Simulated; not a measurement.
# Ba on Ta(110), shortbridge start, 2x2 cell: work function, bands and core levels

Aim: how the adsorbate changes the work function, the valence spectrum and the core levels in Ba on Ta(110), shortbridge start, 2x2 cell.

Program: an electronic-structure code. Level of theory: DFT, PBE, plane-wave PAW, default files, scalar-relativistic. Results are calculated unless marked as measured.

## 1. Starting point

The cell holds 4 atoms: 4 Ta. Cell: a = 3.310 Å, b = 2.867 Å, c = 22.022 Å, α = 90.0°, β = 90.0°, γ = 54.7°. It derives from Ta. Vacuum lies along c.

Coordinates:

```cif
data_structure
_symmetry_space_group_name_H-M 'P 1'
_symmetry_Int_Tables_number 1
_cell_length_a 3.3100
_cell_length_b 2.8665
_cell_length_c 22.0216
_cell_angle_alpha 90.000
_cell_angle_beta 90.000
_cell_angle_gamma 54.736
_cell_volume 170.60
loop_
_atom_site_label
_atom_site_type_symbol
_atom_site_fract_x
_atom_site_fract_y
_atom_site_fract_z
_atom_site_occupancy
Ta1 Ta 0.00000 0.00000 0.65942 1
Ta2 Ta 0.50000 0.00000 0.55314 1
Ta3 Ta 0.00000 0.00000 0.44686 1
Ta4 Ta 0.50000 0.00000 0.34058 1
```

## 2. The clean face

The clean face is the reference for what the added atoms change.

Input file input.yaml:

```yaml
crystal:
  lattice:
    - [3.31, 0.0, 0.0]
    - [1.655, 2.3405234457, 0.0]
    - [0.0, 0.0, 22.0215703372]
  atoms:
    - { symbol: Ta, position: [0.0, 0.0, 0.659424833] }
    - { symbol: Ta, position: [0.5, 0.0, 0.553141611] }
    - { symbol: Ta, position: [0.0, 0.0, 0.446858389] }
    - { symbol: Ta, position: [0.5, 0.0, 0.340575167] }
kpoints:
  mp_grid: { grid: [16, 16, 1] }
scf:
  occupations: { method: fermi_dirac, width: 0.05 }
  n_extra_bands: 12
hamiltonian:
  xc: pbe
  pseudopotentials: { kind: paw }
output:
  forces: true
  write_potential: true
  volumetric_format: []
  dos:
    projected: true
    de: 0.05
    e_range: [-30, 12]
    method: { smearing: { sigma: 0.1, scheme: gaussian } }
efield:
  axis: 3
  dipole_correction: true
relax:
  f_tol: 0.03
  max_steps: 50
  constraints: [{ sites: [2, 3] }]
```

Started as:

```console
> dft run input.yaml --threads 8 --pin off --max-ram 20480MiB --backend cpu --events-out ev --progress --plain --runs-dir out
```

Numbers of over 12 decimals in the logs are rounded to 6 here.

Output:

```text
scf.n_extra_bands = 12 over 26 filled bands (N_el = 52.0): the run solves 38 bands
Engine: dft, aarch64-unknown-linux-gnu
Pseudopotentials: kind: paw
Pseudopotential: Ta, paw, valence charge 13, recommended cutoff 420 eV (normal), Ta.paw
Functional definition: PBE
  parameter kappa = 0.804
  parameter beta = 0.066725
  exchange = pbe_x(kappa = kappa, mu = beta*pi^2/3)
  correlation = pbe_c(beta = beta)
Crystal: 4 atoms, lattice volume = 170.604 Å³
Basis set: ecut = 420 eV, 3347 PW (Γ), exchange–correlation on 48×40×300 points (8 copies of the dense FFT grid, shifted against one another)
Bands: 38, of which v1, the nominal top of the filled ones, is band 26 counted from 1 (25 counted from 0)
Symmetry: 4 space group operations
k-points: 73 of 256
Non-local potential: Ta, projectors of the file, l = 0: 3, l = 1: 2, l = 2: 2, l = 3: 1
PAW form: soft (Blöchl's): semilocal exchange-correlation on the pseudo side does not see the compensation charge
PAW one-centre angular grid: Ta, 590 points (default); XC on 64 Gauss nodes
Initial density: superposition of atomic densities (neutral atoms: chi_scale 0, normalization atom), corrected by the library's trained network
Initial wavefunctions: pseudopotential atomic-orbital guess
Functional: x = pbe(κ = 0.804, μ = 0.219515), c = pbe(β = 0.066725)
SCF iter   1: F=—  HF=-39726.741260 eV  |F-HF|=—  |Δ(HF+E_count)|=         —  Δρ=5.89e-3  dr2=1.22e0  ethr=1.77e-3  p=0.000 e·Å  D=1.55e-13 V/Å  ΔV_dip=-0.00 eV  dr2_dipole=2.81e-6  V_vac-E_F(+/−)=5.02/5.02 eV  ⟨swp⟩=6.7  Hψ=12199  notcnv=0  defer=47
efield: sawtooth ramp at fractional position 0.9500 (placed from the atoms, in the widest stretch of the axis that holds none; the zero of the levels goes with the place), width 0.1000; the density the first Hamiltonian is built on has a dipole p = 0.000 e·Å; the dipole correction subtracts the counter field D = 1.55e-13 V/Å, which shifts the + side's vacuum level by -0.00 eV against the − side's; the planar-averaged density in the ramp window peaks in size at 4.4e-5 e/Å³
preconditioner: auto → LDOS  [metal: Δε(μ)=0.021 eV  Ē_g=5.208 eV  σ=0.050 eV  W_gap=0.10  n_scr=14 (ndim 8)  ℏωp=12.7 eV  f_vac=0.489  D(μ)=5.66/eV (n_scr^D=36)  β→1.0]
SCF iter   2: F=—  HF=-39726.702352 eV  |F-HF|=—  |Δ(HF+E_count)|=   3.89e-2  Δρ=1.70e-3  dr2=9.06e-3  ethr=1.77e-3  p=0.000 e·Å  D=5.84e-6 V/Å  ΔV_dip=-0.00 eV  dr2_dipole=1.32e-6  V_vac-E_F(+/−)=4.85/4.85 eV  ⟨swp⟩=1.0  Hψ=3362  notcnv=0  defer=119
SCF iter   3: F=—  HF=-39726.702121 eV  |F-HF|=—  |Δ(HF+E_count)|=   2.31e-4  Δρ=5.26e-4  dr2=2.55e-3  ethr=1.74e-5  p=-0.000 e·Å  D=-3.85e-7 V/Å  ΔV_dip=0.00 eV  dr2_dipole=7.76e-8  V_vac-E_F(+/−)=4.87/4.87 eV  ⟨swp⟩=2.9  Hψ=5469  notcnv=0  defer=279
SCF iter   4: F=—  HF=-39726.702024 eV  |F-HF|=—  |Δ(HF+E_count)|=   9.71e-5  Δρ=1.36e-4  dr2=1.07e-4  ethr=4.90e-6  p=0.000 e·Å  D=2.06e-6 V/Å  ΔV_dip=-0.00 eV  dr2_dipole=4.67e-12  V_vac-E_F(+/−)=4.86/4.86 eV  ⟨swp⟩=2.4  Hψ=3582  notcnv=0  defer=279
iter 5 did not close the SCF: its close was put off for the readings that it lacked (scf_convergence_deferred on its scf_iter line)
SCF iter   5: F=-39726.702034 eV  HF=-39726.702033 eV  |F-HF|=8.39e-7  |Δ(HF+E_count)|=   8.87e-6  Δρ=3.38e-5  dr2=3.20e-6  ethr=2.06e-7  p=0.000 e·Å  D=1.15e-6 V/Å  ΔV_dip=-0.00 eV  dr2_dipole=4.43e-11  V_vac-E_F(+/−)=4.85/4.85 eV  ⟨swp⟩=2.2  Hψ=3361  notcnv=0  defer=279
SCF iter   6: F=-39726.702035 eV  HF=-39726.702035 eV  |F-HF|=1.40e-7  |Δ(HF+E_count)|=   2.24e-6  Δρ=1.28e-5  dr2=6.56e-7  ethr=6.16e-9  p=0.000 e·Å  D=6.23e-7 V/Å  ΔV_dip=-0.00 eV  dr2_dipole=1.67e-11  V_vac-E_F(+/−)=4.85/4.85 eV  ⟨swp⟩=15.2  Hψ=24231  notcnv=0
SCF 1 converged in 6 iterations: F = -39726.702035 eV  dr2 = 6.56e-7
  greatest PAW one-centre occupation: 0.999 electrons in one spin orbital (limit 2), on the Ta atom at site 3 (counted from 0), in its partial waves of l = 0
relax step   1: F+E_penalty+E_count = -39726.70203505 eV  Δ(F+E_penalty+E_count) = +0.000e0 eV  max|allowed force component| = 4.476e-1 eV/Å  Δτ_max = 0.0000 Å  (6 SCF iters, dr2 threshold 2.25e-5 eV, accepted)
Initial density: handed on by an earlier stage of this run
Initial wavefunctions: those handed on with the density
iter 1 solved again at ethr=2.35e-3 eV; its pass at ethr=3.10e-3 eV (dr2=1.22e0 eV) is discarded
SCF iter   1: F=—  HF=-39726.781910 eV  |F-HF|=—  |Δ(HF+E_count)|=         —  Δρ=1.08e-2  dr2=1.17e0  ethr=2.35e-3  p=0.000 e·Å  D=4.37e-7 V/Å  ΔV_dip=-0.00 eV  dr2_dipole=4.43e-3  V_vac-E_F(+/−)=4.89/4.89 eV  ⟨swp⟩=1.0  Hψ=10552  notcnv=0  defer=236
efield: sawtooth ramp at fractional position 0.9500 (handed on by an earlier solve), width 0.1000; the density the first Hamiltonian is built on has a dipole p = 0.000 e·Å; the dipole correction subtracts the counter field D = 4.37e-7 V/Å, which shifts the + side's vacuum level by -0.00 eV against the − side's; the planar-averaged density in the ramp window peaks in size at 1.8e-5 e/Å³
preconditioner: auto → LDOS  [metal: Δε(μ)=0.003 eV  Ē_g=5.351 eV  σ=0.050 eV  W_gap=0.02  n_scr=14 (ndim 8)  ℏωp=12.7 eV  f_vac=0.497  D(μ)=5.15/eV (n_scr^D=20)  β→1.0]
SCF iter   2: F=—  HF=-39726.719536 eV  |F-HF|=—  |Δ(HF+E_count)|=   6.24e-2  Δρ=6.41e-3  dr2=3.17e-1  ethr=2.25e-3  p=0.015 e·Å  D=1.55e-2 V/Å  ΔV_dip=-0.34 eV  dr2_dipole=1.94e-3  V_vac-E_F(+/−)=4.50/4.84 eV  ⟨swp⟩=2.9  Hψ=4149  notcnv=0  defer=236
SCF iter   3: F=—  HF=-39726.683834 eV  |F-HF|=—  |Δ(HF+E_count)|=   3.57e-2  Δρ=1.89e-3  dr2=2.57e-2  ethr=6.10e-4  p=0.007 e·Å  D=6.93e-3 V/Å  ΔV_dip=-0.15 eV  dr2_dipole=1.18e-3  V_vac-E_F(+/−)=4.71/4.86 eV  ⟨swp⟩=3.2  Hψ=5026  notcnv=0  defer=265
SCF iter   4: F=—  HF=-39726.680060 eV  |F-HF|=—  |Δ(HF+E_count)|=   3.77e-3  Δρ=4.25e-4  dr2=6.83e-4  ethr=4.94e-5  p=0.007 e·Å  D=7.51e-3 V/Å  ΔV_dip=-0.17 eV  dr2_dipole=3.01e-5  V_vac-E_F(+/−)=4.70/4.86 eV  ⟨swp⟩=2.7  Hψ=4707  notcnv=0  defer=268
SCF iter   5: F=—  HF=-39726.680083 eV  |F-HF|=—  |Δ(HF+E_count)|=   2.28e-5  Δρ=1.24e-4  dr2=8.34e-5  ethr=1.31e-6  p=0.007 e·Å  D=7.48e-3 V/Å  ΔV_dip=-0.16 eV  dr2_dipole=1.08e-5  V_vac-E_F(+/−)=4.70/4.86 eV  ⟨swp⟩=2.2  Hψ=3340  notcnv=0  defer=268
SCF iter   6: F=—  HF=-39726.680099 eV  |F-HF|=—  |Δ(HF+E_count)|=   1.58e-5  Δρ=3.85e-5  dr2=1.88e-5  ethr=2.41e-8  p=0.007 e·Å  D=7.30e-3 V/Å  ΔV_dip=-0.16 eV  dr2_dipole=6.77e-6  V_vac-E_F(+/−)=4.70/4.86 eV  ⟨swp⟩=19.3  Hψ=25524  notcnv=0
SCF iter   7: F=-39726.680101 eV  HF=-39726.680102 eV  |F-HF|=9.11e-7  |Δ(HF+E_count)|=   2.76e-6  Δρ=1.30e-5  dr2=1.50e-6  ethr=2.41e-8  p=0.007 e·Å  D=7.23e-3 V/Å  ΔV_dip=-0.16 eV  dr2_dipole=4.41e-8  V_vac-E_F(+/−)=4.70/4.86 eV  ⟨swp⟩=12.6  Hψ=20716  notcnv=0
SCF 2 converged in 7 iterations: F = -39726.680101 eV  dr2 = 1.50e-6
  greatest PAW one-centre occupation: 1.000 electrons in one spin orbital (limit 2), on the Ta atom at site 0 (counted from 0), in its partial waves of l = 0
relax step   2: F+E_penalty+E_count = -39726.68010080 eV  Δ(F+E_penalty+E_count) = +2.193e-2 eV  max|allowed force component| = 8.236e-1 eV/Å  Δτ_max = 0.1931 Å  (7 SCF iters, dr2 threshold 1.25e-5 eV, rejected (line search))
iter 1 solved again at ethr=7.51e-4 eV; its pass at ethr=3.10e-3 eV (dr2=3.90e-1 eV) is discarded
SCF iter   1: F=—  HF=-39726.755644 eV  |F-HF|=—  |Δ(HF+E_count)|=         —  Δρ=5.79e-3  dr2=3.75e-1  ethr=7.51e-4  p=0.007 e·Å  D=7.23e-3 V/Å  ΔV_dip=-0.16 eV  dr2_dipole=4.91e-4  V_vac-E_F(+/−)=4.68/4.84 eV  ⟨swp⟩=1.2  Hψ=9241  notcnv=0  defer=265
efield: sawtooth ramp at fractional position 0.9500 (handed on by an earlier solve), width 0.1000; the density the first Hamiltonian is built on has a dipole p = 0.007 e·Å; the dipole correction subtracts the counter field D = 7.23e-3 V/Å, which shifts the + side's vacuum level by -0.16 eV against the − side's; the planar-averaged density in the ramp window peaks in size at 9.4e-6 e/Å³
preconditioner: auto → LDOS  [metal: Δε(μ)=0.025 eV  Ē_g=5.245 eV  σ=0.050 eV  W_gap=0.12  n_scr=14 (ndim 8)  ℏωp=12.7 eV  f_vac=0.493  D(μ)=5.25/eV (n_scr^D=28)  β→1.0]
SCF iter   2: F=—  HF=-39726.734564 eV  |F-HF|=—  |Δ(HF+E_count)|=   2.11e-2  Δρ=3.31e-3  dr2=7.10e-2  ethr=7.21e-4  p=-0.003 e·Å  D=-2.66e-3 V/Å  ΔV_dip=0.06 eV  dr2_dipole=9.61e-3  V_vac-E_F(+/−)=4.92/4.86 eV  ⟨swp⟩=2.8  Hψ=3966  notcnv=0  defer=266
SCF iter   3: F=—  HF=-39726.725568 eV  |F-HF|=—  |Δ(HF+E_count)|=   9.00e-3  Δρ=1.04e-3  dr2=8.95e-3  ethr=1.37e-4  p=0.003 e·Å  D=3.09e-3 V/Å  ΔV_dip=-0.07 eV  dr2_dipole=6.76e-4  V_vac-E_F(+/−)=4.79/4.86 eV  ⟨swp⟩=2.5  Hψ=4672  notcnv=0  defer=270
SCF iter   4: F=—  HF=-39726.724444 eV  |F-HF|=—  |Δ(HF+E_count)|=   1.12e-3  Δρ=2.44e-4  dr2=4.43e-4  ethr=1.72e-5  p=0.003 e·Å  D=2.69e-3 V/Å  ΔV_dip=-0.06 eV  dr2_dipole=9.94e-5  V_vac-E_F(+/−)=4.80/4.86 eV  ⟨swp⟩=2.1  Hψ=3340  notcnv=0  defer=270
SCF iter   5: F=—  HF=-39726.724443 eV  |F-HF|=—  |Δ(HF+E_count)|=   8.04e-7  Δρ=8.28e-5  dr2=4.48e-5  ethr=8.52e-7  p=0.003 e·Å  D=2.77e-3 V/Å  ΔV_dip=-0.06 eV  dr2_dipole=2.73e-6  V_vac-E_F(+/−)=4.80/4.86 eV  ⟨swp⟩=2.0  Hψ=3333  notcnv=0  defer=270
SCF iter   6: F=—  HF=-39726.724334 eV  |F-HF|=—  |Δ(HF+E_count)|=   1.09e-4  Δρ=1.98e-5  dr2=1.98e-6  ethr=8.62e-8  p=0.003 e·Å  D=2.92e-3 V/Å  ΔV_dip=-0.06 eV  dr2_dipole=5.16e-7  V_vac-E_F(+/−)=4.80/4.86 eV  ⟨swp⟩=2.0  Hψ=3535  notcnv=0  defer=270
SCF iter   7: F=—  HF=-39726.724334 eV  |F-HF|=—  |Δ(HF+E_count)|=   3.79e-7  Δρ=5.95e-6  dr2=1.71e-7  ethr=3.81e-9  p=0.003 e·Å  D=2.96e-3 V/Å  ΔV_dip=-0.07 eV  dr2_dipole=7.09e-9  V_vac-E_F(+/−)=4.80/4.86 eV  ⟨swp⟩=2.5  Hψ=4384  notcnv=0  defer=270
SCF iter   8: F=-39726.724334 eV  HF=-39726.724334 eV  |F-HF|=2.26e-9  |Δ(HF+E_count)|=   8.52e-8  Δρ=1.67e-6  dr2=1.80e-8  ethr=1.92e-10  p=0.003 e·Å  D=3.00e-3 V/Å  ΔV_dip=-0.07 eV  dr2_dipole=1.91e-11  V_vac-E_F(+/−)=4.79/4.86 eV  ⟨swp⟩=16.5  Hψ=21436  notcnv=0
SCF 3 converged in 8 iterations: F = -39726.724334 eV  dr2 = 1.80e-8
relax step   3: F+E_penalty+E_count = -39726.72433416 eV  Δ(F+E_penalty+E_count) = -2.230e-2 eV  max|allowed force component| = 2.027e-2 eV/Å  Δτ_max = 0.0955 Å  (8 SCF iters, accepted)
NSCF: frozen V_eff on 73 k-points
the band table was solved once a step of the walk had ended and its energy, with any forces and stress, was formed, with the checks that follow a solve (13878 applications of the Hamiltonian). They found nothing against the state; the energy, forces and stress were not computed again (output.eigenvalues in the input reference)
WARN: The output density's exchange-correlation potential varies sharply where the density is thin. Do not read a vacuum level from v_tot or v_xc, or from such a field of the output density. On a cell that repeats whose density bears no net charge and no dipole along the vacuum's axis use v_es (v_loc + v_h of the components); under efield.dipole_correction with no amplitude use v_es + v_field, which holds any externa [...]
SCF converged after 8 iterations
Free energy (F): -39726.724334 eV
Harris-Foulkes:  -39726.724334 eV  (|F-HF|=2.26e-9)
Internal energy: -39726.681452 eV  (E = F + TS)
E sigma→0 (E₀):  -39726.702893 eV
Entropy (-TS):   -0.042882 eV (-10.721 meV/atom)
Fermi energy:    5.290179 eV
Dipole field:    D = 0.002992 V/Å  (p = 0.002821 e·Å, saw-weighted, corrected)
Work function:   Φ+ = 4.7948 eV   Φ− = 4.8607 eV
Levels:          The Fermi level and band energies are counted from a zero that moves with the ramp; work functions are not
--- Per-component energies (eV) ---
  E_band       = -1113.534408
  E_kinetic    = 1457.861146
  E_local      = -42247.429408  (includes V_loc(G=0)·N_el)
  E_nonlocal   = 59.619798
  E_hartree    = 20439.310092
  E_xc         = -870.177074
  E_vxc        = -811.295176  (∫ρ·V_xc dr)
  E_paw        = -33585.911834  (= ΣΔE_a)
  E_vpaw       = -450.894263  (= ΣTr[D̂ρ^β])
  E_aug_tail   = 0.000572  (compensation charges beyond the density's cutoff)
  E_efield     = 0.000004  (sawtooth field / dipole correction)
  E_vefield    = 0.003661  (∫n·V_field dr)
  E_ewald      = 15020.045251
  E_smearing   = -0.042882  (= −TS)
  E_closure    = -0.000000  (closes the sum)
  Σ components = -39726.724334   (vs F -39726.724334, Δ=0.00e0)
--- Forces (eV/Å), atoms counted from 1 ---
  atom   1  Ta     0.00000000     0.00000000     0.02027356
  atom   2  Ta     0.00000000    -0.00000000    -0.01148253
  atom   3  Ta     0.00000000    -0.00000000    -0.46748629
  atom   4  Ta     0.00000000     0.00000000     0.45872247
  max |Σ_I F_I| component: 2.72e-5 eV/Å
--- Band table (eV; the first three rows and the last of 73) ---
  k-point 0: bands = [... 22 lower, 4.7882, 5.0032, 5.1144, 5.6802, 5.7221, 5.8677, 6.3114, 6.5660, ... 8 higher]
  k-point 1: bands = [... 22 lower, 4.7965, 5.1463, 5.1564, 5.6066, 5.8198, 5.8825, 6.2195, 6.2712, ... 8 higher]
  k-point 2: bands = [... 22 lower, 4.8581, 5.0399, 5.3916, 5.5289, 5.6027, 5.9124, 6.0532, 6.3325, ... 8 higher]
  k-point 72: bands = [... 22 lower, 4.0229, 4.4821, 4.5083, 4.6812, 5.4757, 5.5239, 5.7528, 7.5447, ... 8 higher]
--- Relaxed structure (3 steps of the walk, 2 accepted, 0 SCFs on fresh bases) ---
  F+E_penalty+E_count = -39726.72433416 eV   max|allowed force component| = 2.027e-2 eV/Å
  atoms:
    - { symbol: Ta, position: [1.1327938433639588e-18, -2.2655876867279176e-18, 0.655087] }
    - { symbol: Ta, position: [0.5, 0, 0.553215] }
    - { symbol: Ta, position: [0.0, 0.0, 0.446858389] }
    - { symbol: Ta, position: [0.5, 0.0, 0.340575167] }
```

It took 13 s on 8 threads of Arm Neoverse V2, shared host; peak memory 0.85 GiB; 98 s of CPU time.

The steps of the relaxation:

```
step  energy less that of the first step (eV)  largest force component (eV/Å)
   1                                   0.0000                          0.4476
   2                                   0.0219                          0.8236
   3                                  -0.0223                          0.0203
```

Relaxation step 2 was tried and not accepted.

Forces are held to the 4 operations that the run works with; a distortion that breaks them can't arise in this run.

The atoms that moved most (Å):

```
atom     dx     dy      dz  length
 Ta1  0.000  0.000  -0.096   0.096
```

The relaxed structure:

```cif
data_structure
_symmetry_space_group_name_H-M 'P 1'
_symmetry_Int_Tables_number 1
_cell_length_a 3.3100
_cell_length_b 2.8665
_cell_length_c 22.0216
_cell_angle_alpha 90.000
_cell_angle_beta 90.000
_cell_angle_gamma 54.736
_cell_volume 170.60
loop_
_atom_site_label
_atom_site_type_symbol
_atom_site_fract_x
_atom_site_fract_y
_atom_site_fract_z
_atom_site_occupancy
Ta1 Ta 0.00000 0.00000 0.65509 1
Ta2 Ta 0.50000 0.00000 0.55322 1
Ta3 Ta 0.00000 0.00000 0.44686 1
Ta4 Ta 0.50000 0.00000 0.34058 1
```

Numbers from this step:

| Property | Result |
| --- | --- |
| free energy | -39726.7243 eV |
| energy at zero smearing | -39726.7029 eV |
| smearing term TS | 0.04288 eV |
| Fermi energy | 5.290 eV |
| symmetry operations | 4 |
| zero of energy | Fermi level |
| share of occupied states in no projected shell | 0.018 of the occupied states in the window |
| DOS at the Fermi level | 5.109 states/eV/cell |
| work function, upper face | 4.795 eV |
| work function, lower face | 4.861 eV |

Maxima picked by a test of local sharpness, so broad peaks and shoulders can be missing; peaks within 0.45 eV of a curve's cut are left out. Valence peaks, by row:

```
photon energy (eV)  binding energy (eV)  height (% of the maximum within 13 eV)  main shell  its share (%)
              21.2                  2.9                                   48.73       Ta 5d          99.79
              21.2                 1.25                                     100       Ta 5d          99.86
               100                  2.9                                   49.17       Ta 5d          96.94
               100                 1.25                                     100       Ta 5d          99.32
              1487                  2.9                                   50.19       Ta 5d          96.36
              1487                 1.25                                     100       Ta 5d           99.2
              2984                  2.9                                   50.81       Ta 5d          94.77
              2984                 1.25                                     100       Ta 5d          98.84
              5415                  2.9                                   52.22       Ta 5d          91.42
              5415                 1.25                                     100       Ta 5d          98.09
```

The planar mean, electrostatic potential oscillates, so the rows of the table below give means over windows of 1 Å about each position, cut where the curve ends. Its maxima inside the range that stand out by 2 % of the span (Å: eV): 8.7: -1.26, 11.0: -1.24, 13.4: -2.26. Its minima: 7.5: -19.7, 9.8: -19.5, 12.2: -19.5, 14.4: -19.6.

From the Fermi level. The planar mean, electrostatic potential by z; means over each step:

| z (Å) | planar mean, electrostatic potential (eV) |
| --- | --- |
| 0 | 4.84 |
| 1 | 4.86 |
| 2 | 4.86 |
| 3 | 4.86 |
| 4 | 4.83 |
| 5 | 4.58 |
| 6 | 2.14 |
| 7 | -11.7 |
| 8 | -11.5 |
| 9 | -5.89 |
| 10 | -15.8 |
| 11 | -3.65 |
| 12 | -15.6 |
| 13 | -6.60 |
| 14 | -12.8 |
| 15 | -10.4 |
| 16 | 2.50 |
| 17 | 4.56 |
| 18 | 4.77 |
| 19 | 4.79 |
| 20 | 4.79 |
| 21 | 4.80 |

Recipe: projected DOS times atomic cross section and asymmetry factor (unpolarised light, 54.7° from the beam), occupied states only, Fermi edge at 77 K, a Lorentzian width of 0.1 eV growing by 0.05 eV per eV of binding energy, and a resolution of 0.35 eV. Each atom is damped by exp[−depth/(λ cos θ)], θ = 60° from the normal, λ from the universal curve. The files freeze Ta 4f, so the spectra stop above those lines. Curves are cut 10 eV under the photon energy, above any shell that the free atom's threshold puts out of reach, or at the lower edge of the window: 9.2 eV at 21.2 eV, 9.2 eV at 100 eV, 9.2 eV at 1486.7 eV, 9.2 eV at 2984.3 eV and 9.2 eV at 5414.7 eV. Matrix elements of the solid and inelastic losses aren't modelled, nor non-dipole terms, which matter above 3 keV.

How the area divides among the shells (%):

```csv
shell,21.2 eV,100 eV,1486.7 eV,2984.3 eV,5414.7 eV
Ta 6s,0.1,3.1,3.9,5.6,9.1
Ta 5d,99.7,96.7,95.9,94.1,90.3
```

At the Fermi level the DOS is 5.11 states/eV a cell, and on the broadened curves Ta 5d holds 84 % of the total there.

(Part 1 of 5 ends here.)

[Logs are printed without paths, hosts, clocks, repeated set-up lines and the standing remarks that a program may print on its own settings, such as how far it seeks lower states.]

[Hosts, paths, dates, database ids (printed as entryN), source tags and the programs' standing remarks are cut or masked in the printed files.]

[Maps of the electrostatic potential energy from the program leave out the sawtooth potential of an applied field or a dipole correction, so their vacuum need not be flat; work functions include it.]
